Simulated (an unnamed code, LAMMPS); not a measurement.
# Molecular dynamics of amorphous Zn12Cd27Se39 (78 atoms), part 2 of 3

How do the atoms of amorphous Zn12Cd27Se39 (78 atoms) move, and what local order do they keep?

unnamed code; Kohn-Sham DFT, PBE, PAW (set soft_2, large core), plane waves.

The cell: 12 Zn, 27 Cd and 39 Se. The quench rate of 50 K/ps far exceeds what a furnace or splat quench reaches. The network of bonds at the start is that of the classical potential that made the cell. Sampling is at Γ alone, for a cell whose shortest periodic width is 13 Å.

So far. Step 3 (Single point at the start): Neighbours are counted within 3.23 Å (Se-Cd), 3.12 Å (Se-Zn).

## (4) Dynamics started at 900 K

A Nosé–Hoover thermostat steers the temperature while disturbing the dynamics little. The time step is 2.0 fs.

Contents of input.yaml:

```yaml
crystal:
  lattice:
    - [12.7745, 0.0, 0.0]
    - [0.0, 12.7745, 0.0]
    - [0.0, 0.0, 12.7745]
  atoms:
    [... the 78 atom lines of step 3 ...]
kpoints:
  mp_grid: { grid: [1, 1, 1] }
hamiltonian:
  xc: pbe
  pseudopotentials: { kind: paw, core: large }
scf:
  occupations: { method: gaussian, width: 0.05 }
output:
  forces: true
  stress: true
md:
  timestep: 2.0
  n_steps: 57
  ensemble: nvt_nose_hoover
  temperature: 900
  initial_velocities: maxwell_boltzmann
  seed: 3379
```

On the command line:

```bash
dft run input.yaml --threads 4 --pin off --max-ram 8192MiB --backend cpu --events-out ev --progress --plain --runs-dir out
```

Numbers of over 12 decimals in the logs are rounded to 6 here.

The log of the run:

```text
Warning: md: disabling space-group detection — thermal motion breaks the input geometry's symmetry, so no spatial operation reduces the k-mesh or symmetrises the density; time reversal is kept, so that k and −k are solved as one point where they differ and the mesh holds both, and exact exchange and, on two spinor components, a DFT+U term hold to it where the run has them: [...]
Warning: output.stress: scf.convergence.dr2_threshold = 7.8e-8 eV (the default of an md: trajectory) is looser than the 7.8e-9 eV advised for a printed stress (1e-10 eV for each atom of the cell: 78). What an SCF threshold leaves in a stress goes as its square root, and in the free energy as the threshold itself, and one threshold admits the most on a small cell: [...]
[...]
Crystal: 78 atoms, lattice volume = 2084.643 Å³
Basis set: ecut = 420 eV, 40651 PW (Γ), exchange–correlation on 180×180×180 points (8 copies of the dense FFT grid, shifted against one another)
Bands: 551, of which v1, the nominal top of the filled ones, is band 459 counted from 1 (458 counted from 0)
Symmetry: 1 space group operations
k-points: 1
[...]
SCF iter   1: F=—  HF=-363284.379682 eV  |F-HF|=—  |Δ(HF+E_count)|=         —  Δρ=3.03e-2  dr2=5.63e1  ethr=3.10e-3  ⟨swp⟩=8.0  Hψ=2288  notcnv=0  defer=63
[...]
SCF iter  24: F=-363276.882653 eV  HF=-363276.882653 eV  |F-HF|=4.11e-8  |Δ(HF+E_count)|=   1.48e-8  Δρ=1.03e-6  dr2=5.30e-8  ethr=8.50e-12  ⟨swp⟩=4.0  Hψ=1535  notcnv=0
SCF 1 converged in 24 iterations: F = -363276.882653 eV  dr2 = 5.30e-8
[...]
md step     0: t =     0.00 fs  T =   900.0 K  F+E_penalty+E_count = -363276.88265310 eV  E_kin = 8.957718 eV  conserved = -363267.92493517 eV  P_inst = 1.5285 GPa  (24 SCF iters)
[... from here on, the SCF cycles and remarks between the steps are left out ...]
md step     1: t =     2.00 fs  T =   896.6 K  F+E_penalty+E_count = -363276.84902314 eV  E_kin = 8.924122 eV  conserved = -363267.92490403 eV  P_inst = 1.5235 GPa  (16 SCF iters)
md step     2: t =     4.00 fs  T =   891.1 K  F+E_penalty+E_count = -363276.79431963 eV  E_kin = 8.869504 eV  conserved = -363267.92485079 eV  P_inst = 1.5224 GPa  (16 SCF iters)
md step     3: t =     6.00 fs  T =   883.6 K  F+E_penalty+E_count = -363276.71938743 eV  E_kin = 8.794752 eV  conserved = -363267.92477465 eV  P_inst = 1.5250 GPa  (15 SCF iters)
md step     4: t =     8.00 fs  T =   874.2 K  F+E_penalty+E_count = -363276.62544710 eV  E_kin = 8.701141 eV  conserved = -363267.92467654 eV  P_inst = 1.5314 GPa  (15 SCF iters)
md step     5: t =    10.00 fs  T =   863.1 K  F+E_penalty+E_count = -363276.51408775 eV  E_kin = 8.590332 eV  conserved = -363267.92455581 eV  P_inst = 1.5411 GPa  (3 SCF iters)
md step     6: t =    12.00 fs  T =   850.4 K  F+E_penalty+E_count = -363276.38725478 eV  E_kin = 8.464346 eV  conserved = -363267.92441336 eV  P_inst = 1.5541 GPa  (4 SCF iters)
md step     7: t =    14.00 fs  T =   836.5 K  F+E_penalty+E_count = -363276.24722932 eV  E_kin = 8.325551 eV  conserved = -363267.92425116 eV  P_inst = 1.5699 GPa  (3 SCF iters)
md step     8: t =    16.00 fs  T =   821.5 K  F+E_penalty+E_count = -363276.09659746 eV  E_kin = 8.176616 eV  conserved = -363267.92407321 eV  P_inst = 1.5881 GPa  (3 SCF iters)
md step     9: t =    18.00 fs  T =   805.8 K  F+E_penalty+E_count = -363275.93820547 eV  E_kin = 8.020475 eV  conserved = -363267.92388404 eV  P_inst = 1.6083 GPa  (4 SCF iters)
md step    10: t =    20.00 fs  T =   789.7 K  F+E_penalty+E_count = -363275.77510075 eV  E_kin = 7.860263 eV  conserved = -363267.92368701 eV  P_inst = 1.6299 GPa  (14 SCF iters)
md step    11: t =    22.00 fs  T =   773.6 K  F+E_penalty+E_count = -363275.61045677 eV  E_kin = 7.699232 eV  conserved = -363267.92348821 eV  P_inst = 1.6525 GPa  (4 SCF iters)
md step    12: t =    24.00 fs  T =   757.6 K  F+E_penalty+E_count = -363275.44748322 eV  E_kin = 7.540671 eV  conserved = -363267.92329366 eV  P_inst = 1.6755 GPa  (4 SCF iters)
md step    13: t =    26.00 fs  T =   742.3 K  F+E_penalty+E_count = -363275.28932403 eV  E_kin = 7.387794 eV  conserved = -363267.92310927 eV  P_inst = 1.6984 GPa  (4 SCF iters)
md step    14: t =    28.00 fs  T =   727.8 K  F+E_penalty+E_count = -363275.13894930 eV  E_kin = 7.243635 eV  conserved = -363267.92294349 eV  P_inst = 1.7207 GPa  (3 SCF iters)
md step    15: t =    30.00 fs  T =   714.5 K  F+E_penalty+E_count = -363274.99904646 eV  E_kin = 7.110944 eV  conserved = -363267.92280231 eV  P_inst = 1.7419 GPa  (4 SCF iters)
md step    16: t =    32.00 fs  T =   702.5 K  F+E_penalty+E_count = -363274.87191851 eV  E_kin = 6.992082 eV  conserved = -363267.92269007 eV  P_inst = 1.7615 GPa  (3 SCF iters)
md step    17: t =    34.00 fs  T =   692.1 K  F+E_penalty+E_count = -363274.75939862 eV  E_kin = 6.888937 eV  conserved = -363267.92261222 eV  P_inst = 1.7793 GPa  (4 SCF iters)
md step    18: t =    36.00 fs  T =   683.5 K  F+E_penalty+E_count = -363274.66278676 eV  E_kin = 6.802867 eV  conserved = -363267.92257163 eV  P_inst = 1.7948 GPa  (3 SCF iters)
md step    19: t =    38.00 fs  T =   676.6 K  F+E_penalty+E_count = -363274.58281624 eV  E_kin = 6.734662 eV  conserved = -363267.92256757 eV  P_inst = 1.8080 GPa  (4 SCF iters)
md step    20: t =    40.00 fs  T =   671.6 K  F+E_penalty+E_count = -363274.51965185 eV  E_kin = 6.684548 eV  conserved = -363267.92259772 eV  P_inst = 1.8186 GPa  (11 SCF iters)
md step    21: t =    42.00 fs  T =   668.4 K  F+E_penalty+E_count = -363274.47292183 eV  E_kin = 6.652214 eV  conserved = -363267.92265828 eV  P_inst = 1.8266 GPa  (4 SCF iters)
md step    22: t =    44.00 fs  T =   666.8 K  F+E_penalty+E_count = -363274.44177910 eV  E_kin = 6.636874 eV  conserved = -363267.92274403 eV  P_inst = 1.8320 GPa  (4 SCF iters)
md step    23: t =    46.00 fs  T =   666.9 K  F+E_penalty+E_count = -363274.42498674 eV  E_kin = 6.637355 eV  conserved = -363267.92284801 eV  P_inst = 1.8349 GPa  (4 SCF iters)
[...]
md step    50: t =   100.00 fs  T =   790.4 K  F+E_penalty+E_count = -363274.64143773 eV  E_kin = 7.867324 eV  conserved = -363267.92418534 eV  P_inst = 1.5875 GPa  (14 SCF iters)
md step    51: t =   102.00 fs  T =   786.4 K  F+E_penalty+E_count = -363274.55443896 eV  E_kin = 7.826873 eV  conserved = -363267.92403746 eV  P_inst = 1.5845 GPa  (4 SCF iters)
md step    52: t =   104.00 fs  T =   781.5 K  F+E_penalty+E_count = -363274.45997149 eV  E_kin = 7.778301 eV  conserved = -363267.92386151 eV  P_inst = 1.5817 GPa  (5 SCF iters)
md step    53: t =   106.00 fs  T =   776.1 K  F+E_penalty+E_count = -363274.36058497 eV  E_kin = 7.724061 eV  conserved = -363267.92367189 eV  P_inst = 1.5788 GPa  (4 SCF iters)
md step    54: t =   108.00 fs  T =   770.3 K  F+E_penalty+E_count = -363274.25900444 eV  E_kin = 7.666801 eV  conserved = -363267.92348845 eV  P_inst = 1.5755 GPa  (4 SCF iters)
md step    55: t =   110.00 fs  T =   764.5 K  F+E_penalty+E_count = -363274.15787125 eV  E_kin = 7.609114 eV  conserved = -363267.92332583 eV  P_inst = 1.5714 GPa  (5 SCF iters)
md step    56: t =   112.00 fs  T =   758.9 K  F+E_penalty+E_count = -363274.05950254 eV  E_kin = 7.553290 eV  conserved = -363267.92319479 eV  P_inst = 1.5662 GPa  (5 SCF iters)
md step    57: t =   114.00 fs  T =   753.7 K  F+E_penalty+E_count = -363273.96571706 eV  E_kin = 7.501145 eV  conserved = -363267.92310086 eV  P_inst = 1.5597 GPa  (12 SCF iters)
SCF converged after 12 iterations
Free energy (F): -363273.965717 eV
[...]
Internal energy: -363273.926932 eV  (E = F + TS)
E sigma→0 (E₀):  -363273.946325 eV
Entropy (-TS):   -0.038785 eV (-0.497 meV/atom)
Fermi energy:    6.891427 eV
[...]
--- Forces (eV/Å), atoms counted from 1 ---
  atom   1  Zn    -0.19226048    -0.43278549     0.01720034
  atom   2  Zn    -0.35557638     0.15824699    -0.10058722
  atom   3  Zn     0.05742925     0.01752103     0.30457268
  atom   4  Zn    -0.16140904     0.08492201    -0.13262520
  atom   5  Zn    -0.37323988     0.41224370     0.23057463
  atom   6  Zn     0.52046081     0.84429330     0.22514361
  atom   7  Zn    -0.02551153     0.53459507     0.58368833
  atom   8  Zn    -0.01209841     0.64662875    -0.58424193
  atom   9  Zn    -0.18165493    -0.02827919     0.03848692
  atom  10  Zn     0.25195853    -0.02419838    -0.33739509
  atom  11  Zn    -0.03606590    -0.33950935    -0.16588269
  atom  12  Zn    -0.94963391    -0.02557000     1.23516964
  atom  13  Cd    -0.12584890     0.85644179    -0.41327537
  atom  14  Cd    -0.80994312    -0.24989115     0.21311052
[...]
atom  77  Se    -0.07410618     0.19340594    -0.56170238
  atom  78  Se     0.00868243     0.42520031    -0.33943737
  max |Σ_I F_I| component: 2.40e-5 eV/Å
--- Stress (GPa, compression-positive) ---
        1.293774      -0.079530      -0.293292
       -0.079530       1.204200      -0.326356
       -0.293292      -0.326356       1.013154
  P = ⅓ Tr σ = 1.1704 GPa (11.704 kbar)
--- MD trajectory: 57 steps, t = 0.0 → 114.0 fs ---
  final state: T = 753.7 K   F+E_penalty+E_count = -363273.96571706 eV   E_kin = 7.501145 eV
  conserved energy: peak-to-peak 2.368e-3 eV (3.035e-5 eV/atom) over 114.0 fs
```

Wall time 21 min (4 threads of Arm Neoverse V2, shared host); peak memory 3.4 GiB.

The program notes that the SCF threshold is loose for the stress and it switched symmetry off.

Rows from the run:

```csv
time (fs),T (K),potential (meV/atom),conserved (meV/atom)
0.0,900,0.0,0.00
8.0,874,3.3,0.00
16.0,822,10.1,0.01
22.0,774,16.3,0.02
30.0,714,24.1,0.03
38.0,677,29.5,0.03
46.0,667,31.5,0.03
54.0,680,30.9,0.02
60.0,698,29.6,0.02
68.0,727,27.6,0.02
76.0,757,25.9,0.01
84.0,782,25.0,0.01
92.0,795,25.7,0.01
98.0,793,27.7,0.01
106.0,776,32.3,0.02
114.0,754,37.4,0.02
```

Mean square displacement from the first frame to the last: Zn 0.16 Å², Cd 0.18 Å², Se 0.18 Å².

Table of mean square displacement by time lag:

```csv
time lag (fs),Cd (Å²),Se (Å²),Zn (Å²)
2.0,7.6e-5,9.6e-5,7.2e-5
4.0,3.0e-4,3.8e-4,2.9e-4
6.0,6.8e-4,8.6e-4,6.5e-4
8.0,0.00121,0.00152,0.00114
12.0,0.00271,0.00339,0.00255
16.0,0.00479,0.00597,0.00448
18.0,0.00605,0.00751,0.00563
20.0,0.00744,0.00922,0.00691
22.0,0.00897,0.0111,0.00830
24.0,0.0106,0.0131,0.00981
26.0,0.0124,0.0153,0.0114
32.0,0.0186,0.0226,0.0169
34.0,0.0209,0.0253,0.0189
36.0,0.0233,0.0281,0.0210
38.0,0.0258,0.0310,0.0232
40.0,0.0285,0.0340,0.0255
44.0,0.0341,0.0403,0.0303
46.0,0.0370,0.0436,0.0328
50.0,0.0433,0.0504,0.0381
52.0,0.0465,0.0540,0.0408
54.0,0.0499,0.0575,0.0436
58.0,0.0569,0.0649,0.0493
```

Over the second half of 114 fs the temperature averages 761 K, rising from about 713 to 770 K (means over the first and last quarter of that half). The conserved energy stays within 0.030 meV/atom, peak to peak. From first frame to last Cd has the largest mean square displacement, 0.18 Å² at the end; the farthest move is 1.02 Å. The mean temperature of 761 K lies well off the 900 K of the input, so the thermostat hasn't yet brought the run to equilibrium. The count of bonds goes from 146 in the first frame to 147 in the last, by one set of cutoffs: 6 pairs passed out of them and 7 came within. The run spans 0.11 ps, too short for its means to be equilibrium values.

## (5) Local order late in the run

The g(r) is a mean over the second half; what follows it is taken at the last frame.

Bonds before and after, by the cutoffs listed below:

```csv
pair,bonds before,bonds after,mean before (Å),mean after (Å),spread before (Å),spread after (Å)
Se-Cd,99,101,2.714,2.768,0.143,0.177
Se-Zn,47,44,2.523,2.517,0.078,0.142
```

Density 5.50 g/cm³, 26.73 Å³ an atom.

Mean of 16 frames. g(r), total and by pair (bins of 0.2 Å):

```csv
r (Å),total,Se-Se,Se-Cd,Se-Zn,Cd-Cd,Cd-Zn,Zn-Zn
2.20,0.06,0.08,0.00,0.28,0.00,0.00,0.00
2.40,1.35,0.05,0.77,6.95,0.00,0.00,0.00
2.60,2.26,0.20,4.44,4.10,0.28,0.07,0.00
2.80,1.56,0.04,3.79,1.08,0.32,0.28,0.00
3.00,0.50,0.11,1.08,0.27,0.50,0.00,0.00
3.20,0.39,0.62,0.42,0.26,0.41,0.00,0.00
3.40,0.42,0.27,0.48,0.20,1.03,0.19,0.37
3.60,0.75,0.79,0.37,0.47,1.75,0.96,1.65
3.80,1.02,1.56,0.56,0.28,1.48,1.48,2.29
4.00,1.66,2.66,0.88,0.76,1.77,2.50,4.24
4.20,1.69,2.80,0.79,0.83,2.07,2.33,3.91
4.40,1.34,1.73,1.18,0.73,1.57,1.78,0.44
4.60,1.19,1.39,0.88,0.88,1.53,1.95,0.70
4.80,1.00,1.02,0.84,1.31,1.20,1.00,0.06
5.00,0.89,0.91,0.82,1.31,0.53,0.99,0.41
5.20,0.84,0.69,1.04,1.08,0.47,0.67,0.43
5.40,0.63,0.38,0.96,0.76,0.19,0.59,0.00
5.60,0.64,0.26,0.88,0.88,0.54,0.58,0.00
5.80,0.76,0.59,0.97,0.92,0.57,0.56,0.15
6.00,1.02,0.65,1.24,1.52,0.80,0.74,0.88
6.20,1.15,0.83,1.53,1.21,1.16,0.74,0.38
```

Bonds by pair of elements; cutoffs follow the first minimum of g(r), held within bounds set by covalent radii, and pairs that aren't listed don't count as bonded:

```csv
pair A-B,cutoff (Å),bonds,mean length (Å),spread (Å),shortest (Å),B about A,A about B
Se-Se,2.71,2,2.41,0.204,2.21,0.103,0.103
Se-Cd,3.27,101,2.77,0.177,2.43,2.59,3.74
Se-Zn,2.98,44,2.52,0.142,2.28,1.13,3.67
```

How many atoms have how many bonded neighbours:

```csv
element,mean,1,2,3,4,5
Cd,3.74,1,1,5,17,3
Se,3.82,0,0,10,26,3
Zn,3.67,0,0,4,8,0
```

Bond angles (no mean is given where the spread exceeds 20°):

```csv
angle,count,mean (°),spread (°)
Se-Cd-Se,148,-,-
Cd-Se-Cd,100,102,19.8
Cd-Se-Zn,87,113,18.5
Se-Zn-Se,60,110,11.5
Zn-Se-Zn,18,104,8.8
```

Bond length by coordination (bonds to H left out):

```csv
element,coordination,atoms,mean bond length (Å)
Cd,1,1,3.00
Cd,2,1,2.73
Cd,3,5,2.68
Cd,4,17,2.77
Cd,5,3,2.85
Se,3,10,2.60
Se,4,26,2.69
Se,5,3,2.81
Zn,3,4,2.43
Zn,4,8,2.55
```

Rings of the network by King's shortest-path rule, up to 12 atoms, one path for each pair of neighbours; H, halogens, alkali and alkaline-earth atoms are left out, and the last column divides by all other atoms, bonded or not:

```csv
ring size (atoms),rings,per network atom
4,6,0.077
5,4,0.051
6,97,1.24
7,6,0.077
8,29,0.372
9,4,0.051
10,3,0.038
```

First main peaks of g(r), for some of the pairs, lie near 4.1 Å (Se-Se), 2.7 Å (Se-Cd), 2.5 Å (Se-Zn) and 4.0 Å (Cd-Zn). With the cutoffs above, 63 % of Cd atoms have 4, 67 % of Se atoms have 4 and 67 % of Zn atoms have 4 bonded neighbours. Rings of 6 atoms are the most common (65 % of those counted); sizes run from 4 to 10.

[end of part 2 of 3]

[Logs are printed without paths, hosts, clocks, repeated set-up lines and the standing remarks that a program may print on its own settings, such as how far it seeks lower states.]

[Hosts, paths, dates, database ids (printed as entryN), source tags and the programs' standing remarks are cut or masked in the printed files.]
